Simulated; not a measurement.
## WSi2N4 bilayer (AB) in a perpendicular field

The cell holds 14 atoms: 8 N, 4 Si and 2 W. Cell: a = 2.889 Å, b = 2.889 Å, c = 35.042 Å, α = 90.0°, β = 90.0°, γ = 120.0°. Regions: layer 1: WSi2N4, 7 atoms (4 N, 2 Si and 1 W); layer 2: WSi2N4, 7 atoms (4 N, 2 Si and 1 W). Vacuum lies along c.

- method: plane-wave DFT, PBE-D4, built-in PAW (and 3 further levels or steps)
- program: unnamed code
- settings of one run: cutoff 420 eV, 18×18×1 k-mesh, Fermi-Dirac occupations, smearing width 0.02585 eV, 2 layers, stack WSi2N4 bilayer (AB)
- cost: 11 runs, 7 min in all on 4 threads of Intel Xeon 6975P-C (Granite Rapids), shared host (the runs of this entry)
- notes: The program’s warnings: xc potential rough in thin density. Semilocal functionals give gaps that are too small, and excitons are not included. The field series itself is without spin-orbit coupling. The outer anions sit over the metal atoms, one of several polytypes of such layers and not the lowest for every compound.
- gap without field: 2.23 eV
- ionisation energy, upper face: 5.16 eV
- electron affinity, upper face: 2.93 eV
- step between the vacuum levels: -0.149 eV
- equivalent conductor thickness, atoms held: 15.6 Å
- largest split over 2k that stays linear in k at -0.2 V/Å: 0.329 eV Å

The induced dipole equals that of a perfect conductor 15.59 Å thick, while the outer atoms lie 17.04 Å apart; an out-of-plane ε follows only once a thickness t is chosen, by 1 − 1/ε = 15.59 Å / t. The two faces differ: the vacuum level above lies 0.15 eV lower than the one below.

[Hosts, paths, dates, database ids (printed as entryN), source tags and the programs' standing remarks are cut or masked in the printed files.]

[Maps of the electrostatic potential energy from the program leave out the sawtooth potential of an applied field or a dipole correction, so their vacuum need not be flat; planar profiles and work functions include it.]
